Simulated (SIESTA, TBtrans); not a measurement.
# Transport through 11 atomic layers of Ge(001) between CoSi2(001) leads (relaxed at zero bias, lead layers held), part 2 of 3

A study of how the conductance of 11 atomic layers of Ge(001) between CoSi2(001) leads (relaxed at zero bias, lead layers held) changes with the level of theory. The current runs along the third cell vector; the first and last atoms are layers of the leads.

SIESTA 5.4.2 and TBtrans 5.4.2; PBE, numerical atomic orbitals (DZP), PseudoDojo norm-conserving files converted to PSML; other levels are named step by step (the session's first sound run).

So far. Step 2 (Relaxing the channel): The path lists 9 of the run's 10 geometries; the energy of the last one is missing from the table. From the first geometry to the last the energy changes by -1.44 eV. Step 3 (The electrode): SIESTA lists orbital radii in bohr. The longest on the lead's atoms, 6.84 bohr, is 3.62 Å, so two such orbitals overlap up to 7.24 Å; the nearest atoms of layers two apart are 12.30 Å apart. The projectors of the pseudopotentials let the Hamiltonian reach a little farther than the overlap.

### 4. Self-consistent junction, 0 V, case PBE, DZP, periodic

This step: PBE, numerical atomic orbitals (DZP), PseudoDojo norm-conserving files converted to PSML; periodic run of the junction (SIESTA 5.4.2).

System of this step: 11 atomic layers of Ge(001) between CoSi2(001) leads as built, then relaxed. The cell holds 49 atoms: 12 Co, 26 Si and 11 Ge. Its edges and angles: a = 3.818 Å, b = 3.818 Å, c = 50.510 Å, α = 90.0°, β = 90.0°, γ = 90.0°. Regions: left electrode layer, 12 atoms (4 Co and 8 Si); scattering region, 25 atoms (4 Co, 10 Si and 11 Ge); right electrode layer, 12 atoms (4 Co and 8 Si). The structure's axis is c.

The junction runs as a periodic cell, and its Hamiltonian is saved for the transmission.

The input, DEV.fdf:

```
SystemLabel DEV
NumberOfAtoms 49
NumberOfSpecies 3
%block ChemicalSpeciesLabel
  1 27 Co
  2 14 Si
  3 32 Ge
%endblock ChemicalSpeciesLabel
LatticeConstant 1.0 Ang
%block LatticeVectors
  3.818377 0.000000 0.000000
  0.000000 3.818377 0.000000
  0.000000 0.000000 50.510000
%endblock LatticeVectors
AtomicCoordinatesFormat Ang
%block AtomicCoordinatesAndAtomicSpecies
  0.000000 0.000000 0.675000 1
  1.909188 0.000000 2.025000 2
  0.000000 1.909188 2.025000 2
  1.909188 1.909188 3.375000 1
  1.909188 0.000000 4.725000 2
  0.000000 1.909188 4.725000 2
  0.000000 0.000000 6.075000 1
  1.909188 0.000000 7.425000 2
  0.000000 1.909188 7.425000 2
  1.909188 1.909188 8.775000 1
  1.909188 0.000000 10.125000 2
  0.000000 1.909188 10.125000 2
  -0.000000 -0.000000 11.438804 1
  1.909188 -0.000000 12.700932 2
  -0.000000 1.909188 12.714858 2
  1.909188 1.909188 14.094694 1
  1.909188 -0.000000 15.248241 2
  -0.000000 1.909188 15.413086 2
  -0.000000 0.000000 17.044623 3
  1.909188 -0.000000 18.696121 3
  1.909188 1.909188 20.191973 3
  -0.000000 1.909188 21.667375 3
  -0.000000 -0.000000 23.128089 3
  1.909188 -0.000000 24.579130 3
  1.909188 1.909188 26.030317 3
  -0.000000 1.909188 27.490927 3
  -0.000000 -0.000000 28.967854 3
  1.909188 -0.000000 30.463460 3
  1.909188 1.909188 32.119263 3
  1.909188 -0.000000 33.919965 2
  -0.000000 1.909188 33.751957 2
  0.000000 -0.000000 35.072303 1
  1.909188 -0.000000 36.479104 2
  -0.000000 1.909188 36.464372 2
  1.909188 1.909188 37.751111 1
  1.909188 -0.000000 39.098431 2
  -0.000000 1.909188 39.082612 2
  0.000000 0.000000 40.385000 1
  1.909188 0.000000 41.735000 2
  0.000000 1.909188 41.735000 2
  1.909188 1.909188 43.085000 1
  1.909188 0.000000 44.435000 2
  0.000000 1.909188 44.435000 2
  0.000000 0.000000 45.785000 1
  1.909188 0.000000 47.135000 2
  0.000000 1.909188 47.135000 2
  1.909188 1.909188 48.485000 1
  1.909188 0.000000 49.835000 2
  0.000000 1.909188 49.835000 2
%endblock AtomicCoordinatesAndAtomicSpecies
XC.Functional GGA
XC.Authors PBE
PAO.BasisSize DZP
PAO.EnergyShift 0.01 Ry
PAO.SplitNorm 0.15
Mesh.Cutoff 300 Ry
ElectronicTemperature 300 K
Spin non-polarized
MaxSCFIterations 200
SCF.MustConverge true
SCF.DM.Tolerance 0.0001
SCF.H.Tolerance 0.001 eV
SCF.Mixer.Method Pulay
SCF.Mixer.Weight 0.05
SCF.Mixer.History 10
WriteMullikenPop 1
%block kgrid.MonkhorstPack
  6 0 0 0.0
  0 6 0 0.0
  0 0 2 0.0
%endblock kgrid.MonkhorstPack
%block TS.Elecs
  Left
  Right
%endblock TS.Elecs
%block TS.Elec.Left
  HS ELEC.TSHS
  DM-init bulk
  chemical-potential Left
  semi-inf-direction -A3
  electrode-position 1
  bulk true
  Eta 0.0001 eV
  Out-of-core true
  tbt.Out-of-core false
%endblock TS.Elec.Left
%block TS.Elec.Right
  HS ELEC.TSHS
  DM-init bulk
  chemical-potential Right
  semi-inf-direction +A3
  electrode-position end -1
  bulk true
  Eta 0.0001 eV
  Out-of-core true
  tbt.Out-of-core false
%endblock TS.Elec.Right
%block TS.ChemPots
  Left
  Right
%endblock TS.ChemPots
%block TS.ChemPot.Left
  mu V/2
  contour.eq
    begin
      C-Left
      T-Left
    end
%endblock TS.ChemPot.Left
%block TS.Contour.C-Left
  part circle
  from -120.0 eV + V/2 to -10 kT + V/2
  points 40
  method g-legendre
%endblock TS.Contour.C-Left
%block TS.Contour.T-Left
  part tail
  from prev to inf
  points 10
  method g-fermi
%endblock TS.Contour.T-Left
%block TS.ChemPot.Right
  mu -V/2
  contour.eq
    begin
      C-Right
      T-Right
    end
%endblock TS.ChemPot.Right
%block TS.Contour.C-Right
  part circle
  from -120.0 eV - V/2 to -10 kT - V/2
  points 40
  method g-legendre
%endblock TS.Contour.C-Right
%block TS.Contour.T-Right
  part tail
  from prev to inf
  points 10
  method g-fermi
%endblock TS.Contour.T-Right
TS.Elecs.Neglect.Principal true
TS.Contours.Eq.Pole 2.5 eV
%block TS.Contours.nEq
  neq
%endblock TS.Contours.nEq
%block TS.Contour.nEq.neq
  part line
  from -|V|/2 - 5 kT to |V|/2 + 5 kT
  delta 0.02 eV
  method mid-rule
%endblock TS.Contour.nEq.neq
Diag.ParallelOverK true
SaveElectrostaticPotential true
DM.UseSaveDM true
SolutionMethod diagon
TS.HS.Save true
```

Launch:

```sh
> OMP_NUM_THREADS=1 mpirun -n 8 siesta DEV.fdf > periodic.scf0.out
```

The program printed:

```text
[set-up: chosen lines alone; mixer, timer, moment and ruler lines and repeats of a warning are left out throughout]
                           *  WELCOME TO SIESTA  *
reinit: Reading from file DEV.fdf
reinit: System Label: DEV
Semicore shell(s) with  8 electrons included in the valence for Co
Semicore shell(s) with 10 electrons included in the valence for Ge
# WARNING: This information might be incomplete!
siesta: System type = bulk
initatomlists: Number of atoms, orbitals, and projectors:     49   764   882
redata: Spin configuration                          = none
redata: Mesh Cutoff                                 =   300.0000 Ry
redata: Max. number of SCF Iter                     =      200
Total number of electrons:   462.000000
siesta: k-grid: Number of k-points = 46
Attempting to read DM from file... Failed...
InitMesh: MESH = 40 x 40 x 540 = 864000
InitMesh: Mesh cutoff (required, used) =   300.000   303.294 Ry
[...]
iscf     Eharris(eV)        E_KS(eV)     FreeEng(eV)     dDmax    Ef(eV) dHmax(eV)
   scf:    1   -78908.701144   -79480.989467   -79481.036882  1.626914 -3.488555 40.931178
   scf:    2   -79501.842494   -79552.126628   -79552.174901  0.354603 -3.803710 86.747586
   scf:    3   -79529.336337   -79610.629109   -79610.662205  0.133611 -3.912620 36.167252
   scf:    4   -79530.620190   -79600.222180   -79600.254320  0.065246 -3.980616 63.235792
   scf:    5   -79649.949938   -79648.796367   -79648.829379  0.043670 -4.010801 33.979622
   scf:    6   -79689.648025   -79679.055791   -79679.083019  0.058059 -4.186563 13.704332
   scf:    7   -79686.201524   -79684.484892   -79684.520922  0.026454 -4.214311  4.999397
   scf:    8   -79684.788853   -79685.024321   -79685.061196  0.016864 -4.243012  3.455753
   scf:    9   -79685.156509   -79685.131389   -79685.167647  0.011428 -4.251402  3.516819
   scf:   10   -79685.467739   -79685.320343   -79685.356082  0.010820 -4.254287  2.350681
   scf:   11   -79685.718793   -79685.539970   -79685.575054  0.016953 -4.257067  0.993764
   scf:   12   -79686.066920   -79685.818658   -79685.853274  0.032857 -4.263960  0.880303
   scf:   13   -79686.158973   -79686.002193   -79686.036651  0.036824 -4.270711  0.663694
   scf:   14   -79686.055863   -79686.031231   -79686.065822  0.009558 -4.272267  0.336579
   scf:   15   -79686.057771   -79686.046002   -79686.080767  0.008643 -4.272586  0.156980
   scf:   16   -79686.050853   -79686.048596   -79686.083438  0.003195 -4.272538  0.102834
   scf:   17   -79686.050958   -79686.050012   -79686.084887  0.002133 -4.272079  0.121701
   scf:   18   -79686.050068   -79686.050123   -79686.085021  0.000146 -4.271957  0.082214
   scf:   19   -79686.050754   -79686.050478   -79686.085396  0.000669 -4.271634  0.035225
   scf:   20   -79686.050738   -79686.050621   -79686.085526  0.000589 -4.271473  0.041184
   scf:   21   -79686.050960   -79686.050806   -79686.085716  0.000664 -4.270919  0.035487
   scf:   22   -79686.050876   -79686.050848   -79686.085755  0.000673 -4.270616  0.028923
   scf:   23   -79686.050949   -79686.050901   -79686.085811  0.000270 -4.270228  0.024291
   scf:   24   -79686.050980   -79686.050946   -79686.085859  0.000359 -4.269601  0.016520
   scf:   25   -79686.050974   -79686.050962   -79686.085879  0.000162 -4.269307  0.012307
   scf:   26   -79686.051019   -79686.050994   -79686.085909  0.000485 -4.268617  0.010148
   scf:   27   -79686.051007   -79686.051001   -79686.085912  0.000092 -4.268474  0.006293
   scf:   28   -79686.051014   -79686.051008   -79686.085914  0.000074 -4.268375  0.004964
   scf:   29   -79686.051019   -79686.051013   -79686.085915  0.000102 -4.268211  0.002985
   scf:   30   -79686.051016   -79686.051015   -79686.085916  0.000043 -4.268192  0.004061
   scf:   31   -79686.051018   -79686.051017   -79686.085916  0.000039 -4.268169  0.002387
   scf:   32   -79686.051020   -79686.051018   -79686.085917  0.000032 -4.268112  0.001921
   scf:   33   -79686.051020   -79686.051019   -79686.085917  0.000040 -4.268033  0.001552
   scf:   34   -79686.051020   -79686.051020   -79686.085917  0.000032 -4.267996  0.001230
   scf:   35   -79686.051019   -79686.051019   -79686.085917  0.000011 -4.267975  0.000503
SCF Convergence by DM+H criterion
max |DM_out - DM_in|         :     0.0000114672
max |H_out - H_in|      (eV) :     0.0005025275
SCF cycle converged after 35 iterations
[...]
siesta: E_KS(eV) =           -79686.0510
[...]
Max    0.549308    constrained
[...]
siesta: Final energy (eV):
siesta:  Band Struct. =  -12304.824928
siesta:       Kinetic =   43422.398911
siesta:       Hartree =   28445.162959
siesta:         Edftu =       0.000000
siesta:       Eso     =       0.000000
siesta:    Ext. field =       0.000000
siesta:         Exch. =  -15917.264150
siesta:         Corr. =    -916.600755
siesta:     Bulk bias =       0.000000
siesta:   Exch.-corr. =  -16833.864905
siesta:  Ion-electron = -100177.378002
siesta:       Ion-ion =  -34542.369982
siesta:       Ekinion =       0.000000
siesta: D3 dispersion =       0.000000
siesta:         Total =  -79686.051019
siesta:         Fermi =      -4.267975
[...]
WARNING: BASIS_ENTHALPY and BASIS_HARRIS_ENTHALPY files are deprecated. They will be removed in future releases.
[...]
Job completed
Job completed
```

The job ended after 7.2 min (8 MPI ranks of Arm Neoverse V1, shared host; peak memory 3.1 GiB).

Numbers from this step:

* free energy: -79686.0859 eV
* Fermi energy: -4.268 eV
* orbitals: 764
* lead step: -0.03013 eV

This run is periodic; the leads' self-energies come in only at the next step. Counted from each run's Fermi level, the end layer's on-site energies lie 0.030 eV from those of the bulk electrode, a small step on average. The largest force on an atom between the electrode layers is 0.38 eV/Å.

### 5. Transmission at zero bias, case PBE, DZP, periodic

This step: PBE, numerical atomic orbitals (DZP), PseudoDojo norm-conserving files converted to PSML; Hamiltonian of the periodic cell between leads' self-energies (TBtrans 5.4.2).

With the Hamiltonian fixed, the transmission follows on an energy grid along the real axis; no further self-consistency is needed.

The input, TBT.fdf:

```
TS.Voltage 0 eV
TBT.HS DEV.TSHS
%block TBT.k
  8 0 0 0.0
  0 8 0 0.0
  0 0 1 0.0
%endblock TBT.k
%block TBT.Contour.line
  from -1.02 eV to 1.02 eV
  delta 0.04 eV
  method mid-rule
%endblock TBT.Contour.line
TBT.T.Bulk true
TBT.DOS.Gf true
TBT.T.Eig 3
TBT.Elecs.Eta 0.0001 eV
%include DEV.fdf
```

Launch:

```sh
> OMP_NUM_THREADS=1 mpirun -n 8 tbtrans TBT.fdf > periodic.tbt0.out
```

The program printed:

```text
[set-up: chosen lines alone; mixer, timer, moment and ruler lines and repeats of a warning are left out throughout]
                           *  WELCOME TO TBtrans  *
reinit: Reading from file TBT.fdf
reinit: System Label: DEV
tbt: Number of transport k-points = 34
tbt: Electronic temperature (reference)             =  300.0000 K
tbt: No applied bias
tbt:           >> Electrodes <<
tbt: >> Left
tbt:   Chemical shift                               =    0.000000 eV
tbt:   Electronic temperature                       =  300.000000 K
tbt:   Electrode self-energy imaginary Eta          =  0.1000E-03 eV
tbt: >> Right
tbt:   Chemical shift                               =    0.000000 eV
tbt:   Electronic temperature                       =  300.000000 K
tbt:   Electrode self-energy imaginary Eta          =  0.1000E-03 eV
ts:              >> TBtrans contour <<
 Left principal cell is perfect!
 Right principal cell is perfect!
Region (25): [A]-device
  [ 13 -- 37 ]
  [ 1 -- 12 ]
  [ 13 -- 19 ]
  [ 38 -- 49 ]
  [ 30 -- 37 ]
Region (5): [TRI] device region
tbt: [memory] sum of electrode and sparse: 29.461 MB
tbt: Estimated file size of DEV.TBT.nc: 5.103 MB
[...]
Currents (ensure entire Fermi function window):
Left -> Right, V [V] / I [A]:  0.00000     V /  0.00000     A
Left -> Right, V [V] / P [W]:  0.00000     V /  0.00000     W
```

Run time: 1.9 min. Hardware: 8 MPI ranks; peak memory 0.6 GiB.

This step gave:

```
transmission at the Fermi level : 0.06925
open channels of the lead       : 1.296
conductance                     : 0.06938 G₀
conductance per area            : 3.69e13 S/m²
thermopower                     : 16.31 μV/K
```

One spin. Table of transmission by energy, zero at the Fermi level:

```
energy (eV)  transmission
     -1.000         0.153
     -0.960         0.187
     -0.880         0.219
     -0.840         0.220
     -0.800         0.203
     -0.720         0.277
     -0.680         0.263
     -0.640         0.216
     -0.600         0.241
     -0.560         0.204
     -0.520         0.203
     -0.440         0.192
     -0.400         0.178
     -0.360         0.161
     -0.280         0.130
     -0.240         0.117
     -0.200         0.105
     -0.120        0.0883
     -0.080        0.0823
     -0.040        0.0758
      0.000        0.0692
      0.040        0.0627
      0.080        0.0569
      0.120        0.0538
      0.200        0.0501
      0.240        0.0419
      0.280        0.0431
      0.360        0.0443
      0.400        0.0470
      0.440        0.0405
      0.520        0.0389
      0.560        0.0399
      0.640        0.0450
      0.680        0.0403
      0.720        0.0383
      0.800        0.0436
      0.840        0.0480
      0.880        0.0529
      0.960        0.0617
      1.000        0.0744
```

At the mean Fermi level; k in fractions of b1, b2. Transmission by k:

```
    k1     k2   weight         t
-0.375      0  0.03125   0.01629
 -0.25      0  0.03125   0.04719
-0.125      0  0.03125    0.4762
     0      0  0.01562     1.072
   0.5      0  0.01562   1.55e-9
-0.375  0.125  0.03125   0.01084
 -0.25  0.125  0.03125   0.03749
-0.125  0.125  0.03125    0.1137
     0  0.125  0.03125     0.544
 0.125  0.125  0.03125    0.1137
  0.25  0.125  0.03125   0.03749
 0.375  0.125  0.03125   0.01084
   0.5  0.125  0.03125  8.94e-11
-0.375   0.25  0.03125  1.05e-12
 -0.25   0.25  0.03125    0.0584
-0.125   0.25  0.03125   0.03235
     0   0.25  0.03125   0.05417
 0.125   0.25  0.03125   0.03235
  0.25   0.25  0.03125    0.0584
 0.375   0.25  0.03125  1.05e-12
   0.5   0.25  0.03125  1.80e-14
-0.375  0.375  0.03125  3.83e-15
 -0.25  0.375  0.03125  1.03e-12
-0.125  0.375  0.03125  0.007991
     0  0.375  0.03125   0.02042
 0.125  0.375  0.03125  0.007991
  0.25  0.375  0.03125  1.03e-12
 0.375  0.375  0.03125  3.83e-15
   0.5  0.375  0.03125  2.06e-15
-0.375    0.5  0.03125  1.88e-15
 -0.25    0.5  0.03125  1.43e-14
-0.125    0.5  0.03125  3.39e-11
     0    0.5  0.01562   1.49e-9
   0.5    0.5  0.01562  3.25e-16
```

Mulliken DOS an atom, one spin over height of the atomic layer and energy from the Fermi level.

Ten even steps from '_' (0.01 states/eV) to '@' (1.46 states/eV), each cell a mean:
```
________________________________________
________________________________________
________________________________________
________________________________________
________________________________________
________________________________________
..__________________________________..__
____________________________________..__
::..::::......________________....__..__
..__....________________________..__..__
..__________________________________..__
..__________________________________..__
..__________________________________..__
::__..__________________________..__::__
::__..__________________________..__::__
::__..__________________________..__::__
--__..__________________________..__--..
--__..______________..__::==::--##..++..
==__..____..______________..____..__++..
@@..--____..______________..____::__==__
--__::__________________________::__--__
==__--__________________________==..++..
```
Columns: height of the atomic layer (Å) from 11.4 to 39.1 (not evenly spaced); rows upwards: energy from the Fermi level (eV) from -1 to 1.

One spin. Open channels of the lead against energy, zero at the Fermi level:

```
energy (eV)  open channels of the lead
     -1.000                       1.95
     -0.920                       1.70
     -0.880                       1.64
     -0.800                       1.89
     -0.720                       2.51
     -0.640                       1.92
     -0.600                       2.42
     -0.520                       2.29
     -0.440                       2.17
     -0.360                       1.92
     -0.320                       1.80
     -0.240                       1.86
     -0.160                       1.61
     -0.120                       1.60
     -0.040                       1.30
      0.000                       1.30
      0.040                       1.30
      0.120                       1.17
      0.160                       1.17
      0.240                       1.23
      0.320                       1.30
      0.360                       1.30
      0.440                       1.05
      0.520                      0.921
      0.600                      0.796
      0.640                      0.812
      0.720                      0.812
      0.800                      0.750
      0.880                      0.750
      0.920                      0.688
      1.000                      0.687
```

One spin; device region. Table of density of states, device by energy, zero at the Fermi level; read off at these points:

energy (eV), density of states, device (states/eV) and a bar:
```
   -1.000        7.2 ################
   -0.960        3.2 ######
   -0.880        3.8 ########
   -0.840        3.9 ########
   -0.800        6.9 ################
   -0.720        5.9 #############
   -0.680        4.2 ########
   -0.640        3.3 ######
   -0.600       12.5 ##############################
   -0.560        3.4 ######
   -0.520        3.3 ######
   -0.440        2.9 #####
   -0.400        2.8 #####
   -0.360        2.7 #####
   -0.280        3.3 ######
   -0.240        2.7 #####
   -0.200        2.8 #####
   -0.120        2.2 ###
   -0.080        2.1 ###
   -0.040        2.0 ###
    0.000        2.0 ###
    0.040        2.0 ###
    0.080        2.0 ###
    0.120        2.3 ####
    0.200        2.8 #####
    0.240        6.1 #############
    0.280        1.8 ##
    0.360        1.7 ##
    0.400        2.6 ####
    0.440        2.0 ###
    0.520        1.1 #
    0.560        1.2 #
    0.640        2.1 ###
    0.680        1.4 #
    0.720        1.0 
    0.800        1.0 
    0.840        1.0 
    0.880        1.0 
    0.960        0.9 
    1.000        1.3 #
```

Eigenchannel transmission against energy, zero at the Fermi level:

```
energy (eV)  channel 1  channel 2  channel 3
     -1.000      0.100     0.0393     0.0136
     -0.920      0.156     0.0434     0.0128
     -0.800      0.150     0.0423    0.00984
     -0.720      0.192     0.0768    0.00869
     -0.600      0.193     0.0408    0.00721
     -0.520      0.163     0.0335    0.00659
     -0.440      0.154     0.0313    0.00621
     -0.320      0.110     0.0289    0.00561
     -0.240     0.0852     0.0260    0.00531
     -0.160     0.0674     0.0234    0.00496
     -0.040     0.0509     0.0203    0.00465
      0.000     0.0454     0.0192    0.00462
      0.040     0.0398     0.0183    0.00461
      0.160     0.0317     0.0157    0.00470
      0.240     0.0240     0.0130    0.00485
      0.320     0.0279     0.0109    0.00455
      0.440     0.0284    0.00835    0.00380
      0.520     0.0281    0.00738    0.00342
      0.600     0.0328    0.00678    0.00315
      0.720     0.0299    0.00608    0.00223
      0.800     0.0362    0.00635    0.00103
      0.920     0.0509    0.00658     8.5e-4
      1.000     0.0681    0.00549     8.0e-4
```

The conductance is 0.0694 G0. The largest eigenchannels at the Fermi level pass 0.045, 0.019 and 0.0046 (means over the transverse mesh). The thermopower is positive, since T(E) falls through the Fermi level. By hand: With G0 = 2e²/h = 77.48 µS, G = 0.0694 × 77.48 µS = 5.38 µS, a resistance of 186 kΩ a cell. Mott's formula S = −(π²k²T/3e) d ln T/dE has the factor 7.33 µV/K × eV at 300 K; T(−0.05 eV) = 0.07743 and T(+0.05 eV) = 0.06126 give a slope of -2.34 per eV and S ≈ 17.2 µV/K, against 16.3 from the full integral. Per area that is a resistance of 0.0271 Ω µm², or 25.7 fΩ m² once the contact resistance of the lead's 1.296 channels (thermal mean) is taken off.

[end of part 2 of 3]

[Logs are printed without paths, hosts, clocks, repeated set-up lines and the standing remarks that a program may print on its own settings, such as how far it seeks lower states.]

[Hosts, paths, dates, database ids (printed as entryN), source tags and the programs' standing remarks are cut or masked in the printed files.]

[The hand estimate by Mott's formula is printed only where it lies within 25 % of the full integral.]
